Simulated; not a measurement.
# Simulated STM of Ni monolayer on Al(100), started antiferromagnetic, part 3 of 4

Wanted: filled- and empty-state images of Ni monolayer on Al(100), started antiferromagnetic.

Plane-wave DFT, PBE, built-in PAW (the session's first sound run).

So far, work function, upper face (eV): step 2 (relaxation) 4.27.

## (3) Images and spectra (continued)

Level of this step: plane-wave DFT, PBE, built-in PAW; Tersoff-Hamann images.

Spin polarisation of the vacuum states at 4 A against energy, zero at the Fermi level:

| energy (eV) | mean over the cell | over the first top atom | over the second top atom | over Ni (atom 9) | over Al (atom 7) |
| --- | --- | --- | --- | --- | --- |
| -1.90 | 1.6e-7 | -5.0e-7 | -4.9e-7 | -5.0e-7 | 4.1e-7 |
| -1.70 | -7.1e-8 | 1.5e-6 | -1.5e-6 | 1.5e-6 | -5.2e-8 |
| -1.50 | -2.1e-7 | -9.6e-9 | -6.5e-7 | -9.6e-9 | -9.5e-8 |
| -1.30 | -1.3e-7 | -1.1e-7 | -3.7e-7 | -1.1e-7 | -1.7e-8 |
| -1.10 | -1.0e-7 | -4.3e-7 | 2.1e-7 | -4.3e-7 | -1.3e-7 |
| -0.90 | -1.2e-7 | 2.0e-7 | -2.0e-7 | 2.0e-7 | -2.2e-7 |
| -0.70 | -3.6e-8 | -1.4e-6 | 1.7e-6 | -1.4e-6 | -2.8e-7 |
| -0.50 | -1.5e-7 | 3.0e-6 | -3.6e-6 | 3.0e-6 | 6.7e-8 |
| -0.30 | -1.8e-8 | 1.8e-7 | 2.2e-7 | 1.8e-7 | -3.0e-8 |
| -0.10 | -1.5e-7 | 9.0e-9 | -2.9e-7 | 9.0e-9 | -2.7e-7 |
| 0.10 | -3.4e-7 | -3.7e-7 | -4.1e-7 | -3.7e-7 | -2.8e-7 |
| 0.30 | -1.7e-6 | -1.0e-6 | -9.3e-7 | -1.0e-6 | -2.4e-6 |
| 0.50 | -2.7e-6 | -4.7e-6 | -4.3e-6 | -4.7e-6 | -7.1e-7 |
| 0.70 | 5.5e-7 | -8.7e-9 | 1.9e-6 | -8.7e-9 | 1.3e-7 |
| 0.90 | -1.4e-6 | -2.7e-6 | -1.5e-6 | -2.7e-6 | -8.5e-7 |
| 1.10 | 6.2e-7 | 1.4e-7 | 2.0e-6 | 1.4e-7 | 1.4e-7 |
| 1.30 | 6.2e-8 | -3.7e-7 | 4.3e-7 | -3.7e-7 | -4.9e-8 |
| 1.50 | 4.4e-7 | 4.0e-7 | 7.2e-7 | 4.0e-7 | 2.2e-7 |
| 1.70 | -1.9e-7 | -1.3e-6 | 4.9e-7 | -1.3e-6 | 2.8e-7 |
| 1.90 | -4.2e-7 | -5.9e-8 | -9.5e-7 | -5.9e-8 | -3.0e-7 |

States from -0.3 to 0 eV. Table of planar mean of the window's density by height over the top atom:

| height over the top atom (Å) | planar mean of the window's density (e/Å³) |
| --- | --- |
| 1.50 | 0.00123 |
| 1.75 | 7.1e-4 |
| 2.00 | 4.0e-4 |
| 2.25 | 2.2e-4 |
| 2.50 | 1.3e-4 |
| 2.75 | 7.0e-5 |
| 3.00 | 3.9e-5 |
| 3.25 | 2.2e-5 |
| 3.50 | 1.2e-5 |
| 3.75 | 6.8e-6 |
| 4.00 | 3.8e-6 |
| 4.25 | 2.1e-6 |
| 4.50 | 1.2e-6 |
| 4.75 | 6.5e-7 |
| 5.00 | 3.7e-7 |
| 5.25 | 2.1e-7 |
| 5.50 | 1.2e-7 |
| 5.75 | 6.6e-8 |
| 6.00 | 3.8e-8 |
| 6.25 | 2.1e-8 |
| 6.50 | 1.2e-8 |
| 6.75 | 7.0e-9 |
| 7.00 | 4.0e-9 |
| 7.25 | 2.3e-9 |

Projected DOS per atom over height of the atomic layer and energy from the Fermi level. Layers: Al2 Al2 Al2 Al2 Ni2 from below.

Ten even steps from '0' (0.1 states/eV) to '9' (8.1 states/eV), each cell a mean:
```
00000
00000
00000
00000
00000
00000
00000
00000
00000
00000
00000
00002
00009
00005
00002
00002
00001
00000
00000
00000
00000
00000
```
Columns: height of the atomic layer (Å) from 8.5 to 16.0 (not evenly spaced); rows upwards: energy from the Fermi level (eV) from -4.97 to 3.92.

Band density in the ca plane at fractional y = 0.000, with atoms of Al and Ni within 0.2 Å of it.

Values in Å⁻³, 6 rows by 16 columns, each cell a mean:
```
0.01 0.00 0.01 0.01 0.01 0.00 0.01 0.00 0.09 0.04 0.00 0.00 0.00 0.00 0.00 0.00
0.01 0.01 0.01 0.01 0.01 0.01 0.01 0.00 0.00 0.00 0.00 0.00 0.00 0.00 0.00 0.00
0.00 0.00 0.01 0.00 0.01 0.01 0.01 0.00 0.00 0.00 0.00 0.00 0.00 0.00 0.00 0.00
0.00 0.01 0.01 0.01 0.01 0.01 0.01 0.00 0.00 0.00 0.00 0.00 0.00 0.00 0.00 0.00
0.01 0.01 0.01 0.01 0.01 0.01 0.01 0.00 0.01 0.01 0.00 0.00 0.00 0.00 0.00 0.00
0.01 0.00 0.01 0.01 0.01 0.00 0.01 0.00 0.18 0.07 0.00 0.00 0.00 0.00 0.00 0.00
```
Columns run along c (16.0 Å, from fractional 0.29 to 0.93 of the cell), rows up along a (4.0 Å). Atoms in or near the plane, at fractional coordinates: Al at (0.34, 0.00), Al at (0.42, 0.50), Al at (0.50, 0.00), Al at (0.59, 0.50), Ni at (0.64, 0.00).

Band density in the ca plane at fractional y = 0.000, with atoms of Al and Ni within 0.2 Å of it.

Values in Å⁻³, 6 rows by 16 columns, each cell a mean:
```
0.0 0.0 0.0 0.0 0.0 0.0 0.0 0.0 0.7 0.3 0.0 0.0 0.0 0.0 0.0 0.0
0.0 0.0 0.0 0.0 0.0 0.0 0.0 0.0 0.0 0.0 0.0 0.0 0.0 0.0 0.0 0.0
0.0 0.0 0.0 0.0 0.0 0.0 0.0 0.0 0.0 0.0 0.0 0.0 0.0 0.0 0.0 0.0
0.0 0.0 0.0 0.0 0.0 0.0 0.0 0.0 0.0 0.0 0.0 0.0 0.0 0.0 0.0 0.0
0.0 0.0 0.0 0.0 0.0 0.0 0.0 0.0 0.1 0.0 0.0 0.0 0.0 0.0 0.0 0.0
0.0 0.0 0.0 0.0 0.0 0.0 0.0 0.0 1.3 0.5 0.0 0.0 0.0 0.0 0.0 0.0
```
Columns run along c (16.0 Å, from fractional 0.29 to 0.93 of the cell), rows up along a (4.0 Å). Atoms in or near the plane, at fractional coordinates: Al at (0.34, 0.00), Al at (0.42, 0.50), Al at (0.50, 0.00), Al at (0.59, 0.50), Ni at (0.64, 0.00).

Band density in the ca plane at fractional y = 0.000, with atoms of Al and Ni within 0.2 Å of it.

Values in units of 1e0 Å⁻³, 6 rows by 16 columns, each cell a mean:
```
0.1 0.0 0.0 0.0 0.0 0.0 0.0 0.1 3.3 1.3 0.0 0.0 0.0 0.0 0.0 0.0
0.0 0.0 0.1 0.0 0.0 0.0 0.1 0.0 0.1 0.1 0.0 0.0 0.0 0.0 0.0 0.0
0.0 0.0 0.0 0.0 0.0 0.0 0.1 0.0 0.0 0.0 0.0 0.0 0.0 0.0 0.0 0.0
0.0 0.0 0.0 0.0 0.0 0.0 0.1 0.0 0.0 0.0 0.0 0.0 0.0 0.0 0.0 0.0
0.0 0.1 0.1 0.0 0.0 0.1 0.1 0.1 0.3 0.2 0.0 0.0 0.0 0.0 0.0 0.0
0.1 0.0 0.0 0.0 0.0 0.0 0.0 0.1 6.1 2.3 0.0 0.0 0.0 0.0 0.0 0.0
```
Columns run along c (16.0 Å, from fractional 0.29 to 0.93 of the cell), rows up along a (4.0 Å). Atoms in or near the plane, at fractional coordinates: Al at (0.34, 0.00), Al at (0.42, 0.50), Al at (0.50, 0.00), Al at (0.59, 0.50), Ni at (0.64, 0.00).

By hand: a state at energy E under a flat barrier decays with κ = 0.512 √(barrier in eV) Å⁻¹. For the window at +0.3 V the mean barrier is 4.24 − (+0.15) = 4.09 eV, so κ = 1.04 Å⁻¹ for states at the zone centre; the fit gives 1.00 Å⁻¹. It is smaller, as where the barrier has not reached its full height so near the surface.

Over the biases and setpoints the corrugation runs from 0.024 to 0.32 Å.

## (4) A changed input

A run with a changed input: it repeats the earlier run that gave the images with kpoints.mp_grid.grid from [16, 16, 1] to [4, 4, 1]; its output block differs too.

File input.yaml:

```yaml
crystal:
  lattice:
    - [4.05, 0.0, 0.0]
    - [0.0, 4.05, 0.0]
    - [0.0, 0.0, 25.1]
  atoms:
    - { symbol: Al, position: [0.0, 0.0, 0.3386454183] }
    - { symbol: Al, position: [0.5, 0.5, 0.3386454183] }
    - { symbol: Al, position: [0.0, 0.5, 0.4193227092] }
    - { symbol: Al, position: [0.5, 0.0, 0.4193227092] }
    - { symbol: Al, position: [0.0, 0.0, 0.5023259176] }
    - { symbol: Al, position: [0.5, 0.5, 0.502325929] }
    - { symbol: Al, position: [0.0, 0.5, 0.5855510647] }
    - { symbol: Al, position: [0.5, 0.0, 0.5855510647] }
    - { symbol: Ni, position: [0.0, 0.0, 0.6367316973], spin: 3.0 }
    - { symbol: Ni, position: [0.5, 0.5, 0.6367316315], spin: -3.0 }
magnetization:
  spin_polarized: true
kpoints:
  mp_grid: { grid: [4, 4, 1] }
hamiltonian:
  xc: pbe
scf:
  occupations: { method: fermi_dirac, width: 0.05 }
  convergence: { dr2_threshold: 1.0e-09 }
  n_extra_bands: 22
efield:
  axis: 3
  dipole_correction: true
  ramp_position: 0.97
  ramp_width: 0.06
output:
  band_densities: [{ e_range: [-1.0, 0] }, { e_range: [0, 1.0] }]
  write_potential: true
  write_density: true
  volumetric_format: npy
```

Launch:

```console
$ dft run input.yaml --threads 2 --pin off --max-ram 3072MiB --backend cpu --events-out ev --progress --plain --runs-dir out
```

Numbers of over 12 decimals in the logs are rounded to 6 here.

The program printed:

```text
[...]
Crystal: 10 atoms, lattice volume = 411.703 Å³
Basis set: ecut = 420 eV, 8099 PW (Γ)
Bands: 52, of which v1, the nominal top of the filled ones, is band 30 counted from 1 (29 counted from 0)
Symmetry: 8 space group operations
k-points: 6 of 16
[...]
Starting moments: Σ|m| = 6 μB on 2 of 10 sites
[...]
SCF iter   1: F=—  HF=-15976.710826 eV  |F-HF|=—  |Δ(HF+E_count)|=         —  Δρ=5.29e-2 (↑5.29e-2 ↓5.29e-2)  dr2=1.80e1  dr2_m=9.96e0  M=-0.001 μB ∫|m|=0.905 μB  β_m=0.30  ethr=3.10e-3  p=-0.000 e·Å  D=-4.88e-7 V/Å  ΔV_dip=0.00 eV  dr2_dipole=2.33e0  V_vac-E_F(+/−)=6.79/6.79 eV  ⟨swp⟩=8.5  Hψ=3281  notcnv=0  defer=66
[...]
SCF iter  16: F=-15977.598736 eV  HF=-15977.598736 eV  |F-HF|=7.17e-10  |Δ(HF+E_count)|=  3.04e-10  Δρ=2.81e-7 (↑2.73e-7 ↓2.81e-7)  dr2=8.18e-10  dr2_m=1.35e-11  M=0.000 μB ∫|m|=0.000 μB  ethr=1.00e-12  p=-0.007 e·Å  D=-3.04e-3 V/Å  ΔV_dip=0.08 eV  dr2_dipole=4.16e-11  V_vac-E_F(+/−)=4.30/4.22 eV  ⟨swp⟩=29.0  Hψ=4392  notcnv=0
SCF 1 converged in 16 iterations: F = -15977.598736 eV  dr2 = 8.18e-10
[...]
SCF converged after 16 iterations
Magnetization: 0.0000 μB (30.0000 up, 30.0000 down)
Absolute magnetization: 0.0000 μB (∫|ρ↑−ρ↓|, with the PAW one-centre terms)
[...]
Per-site moments (μB) at R_I (Å): [(-3.4271240426594363e-6, 1.181310), (4.2054574403928865e-6, 1.181310), (3.618363130174201e-7, 1.181310), (3.618363130283032e-7, 1.181310), (-1.2616308439809477e-6, 1.181310), (1.7101603320640434e-6, 1.181310), (4.243293718976399e-8, 0.989218), (4.243293710356406e-8, 0.989218), (6.310567340775799e-7, 0.989218), (4.1435402183133945e-8, 0.989218)]
Free energy (F): -15977.598736 eV
[...]
Internal energy: -15977.528875 eV  (E = F + TS)
E sigma→0 (E₀):  -15977.563805 eV
Entropy (-TS):   -0.069861 eV (-6.986 meV/atom)
Fermi energy:    0.838087 eV
Dipole field:    D = -0.003045 V/Å  (p = -0.006928 e·Å, saw-weighted, corrected)
Work function:   Φ+ = 4.2998 eV   Φ− = 4.2234 eV
[...]
--- Band table (eV; the first three rows and the last of 12) ---
  k-point 0 ↑: bands = [... 26 lower, 0.1821, 0.1821, 0.2801, 0.7742, 1.3282, 1.3812, 1.5966, 1.5966, ... 18 higher]
  k-point 1 ↑: bands = [... 26 lower, -0.1259, 0.4309, 0.6642, 0.8781, 1.4721, 1.9020, 2.2735, 2.8919, ... 18 higher]
  k-point 2 ↑: bands = [... 26 lower, 0.5405, 0.5405, 0.7870, 0.7870, 2.0376, 2.0376, 2.1122, 2.1122, ... 18 higher]
  k-point 5 ↓: bands = [... 26 lower, -0.3113, -0.3113, -0.0814, -0.0814, -0.0546, -0.0546, 0.8736, 0.8737, ... 18 higher]
--- Band densities, each state counted as filled ---
  window                                       electrons  max residual (eV)  cut levels
  e_range: [-1, 0]                   2.937500 + 2.937500             2.5e-6           0
  e_range: [0, 1]                    2.625000 + 2.625000             5.0e-4           0
```

The job ended after 2 min (2 threads of Arm Neoverse N1, shared host; peak memory 0.76 GiB).

| quantity | this run | earlier run | difference |
| --- | --- | --- | --- |
| work function, upper face (eV) | 4.300 | 4.242 | 0.057 |
| work function, lower face (eV) | 4.223 | 4.263 | -0.039 |
| dipole along the normal (e·Å) | -0.006928 | 0.001837 | -0.0088 |
| decay constant at -1 V (Å⁻¹) | 1.057 | 1.256 | -0.20 |
| corrugation at -1 V, setpoint from 2.5 Å (Å) | 0.2471 | 0.3223 | -0.075 |
| corrugation at -1 V, setpoint from 2.5 Å, polarised tip (Å) | 0.2471 | 0.3223 | -0.075 |
| decay constant at +1 V (Å⁻¹) | 1.000 | 0.9896 | 0.011 |
| corrugation at +1 V, setpoint from 2.5 Å (Å) | 0.1731 | 0.1676 | 0.0055 |

What moves beyond 0.01 in its unit (for the dipole 0.5 % and 5e-5 e·Å, for corrugations under 0.1 Å a tenth of their size): dipole along the normal (-0.00877 e·Å), decay constant at -1 V (-0.199 Å⁻¹), corrugation at -1 V, setpoint from 2.5 Å, polarised tip (-0.0753 Å), corrugation at -1 V, setpoint from 2.5 Å (-0.0753 Å) and work function, upper face (+0.0573 eV), among others.

The change shows in the results, which are not taken further.

(Continued in part 4 of 4.)

[Logs are printed without paths, hosts, clocks, repeated set-up lines and the standing remarks that a program may print on its own settings, such as how far it seeks lower states.]

[Hosts, paths, dates, database ids (printed as entryN), source tags and the programs' standing remarks are cut or masked in the printed files.]
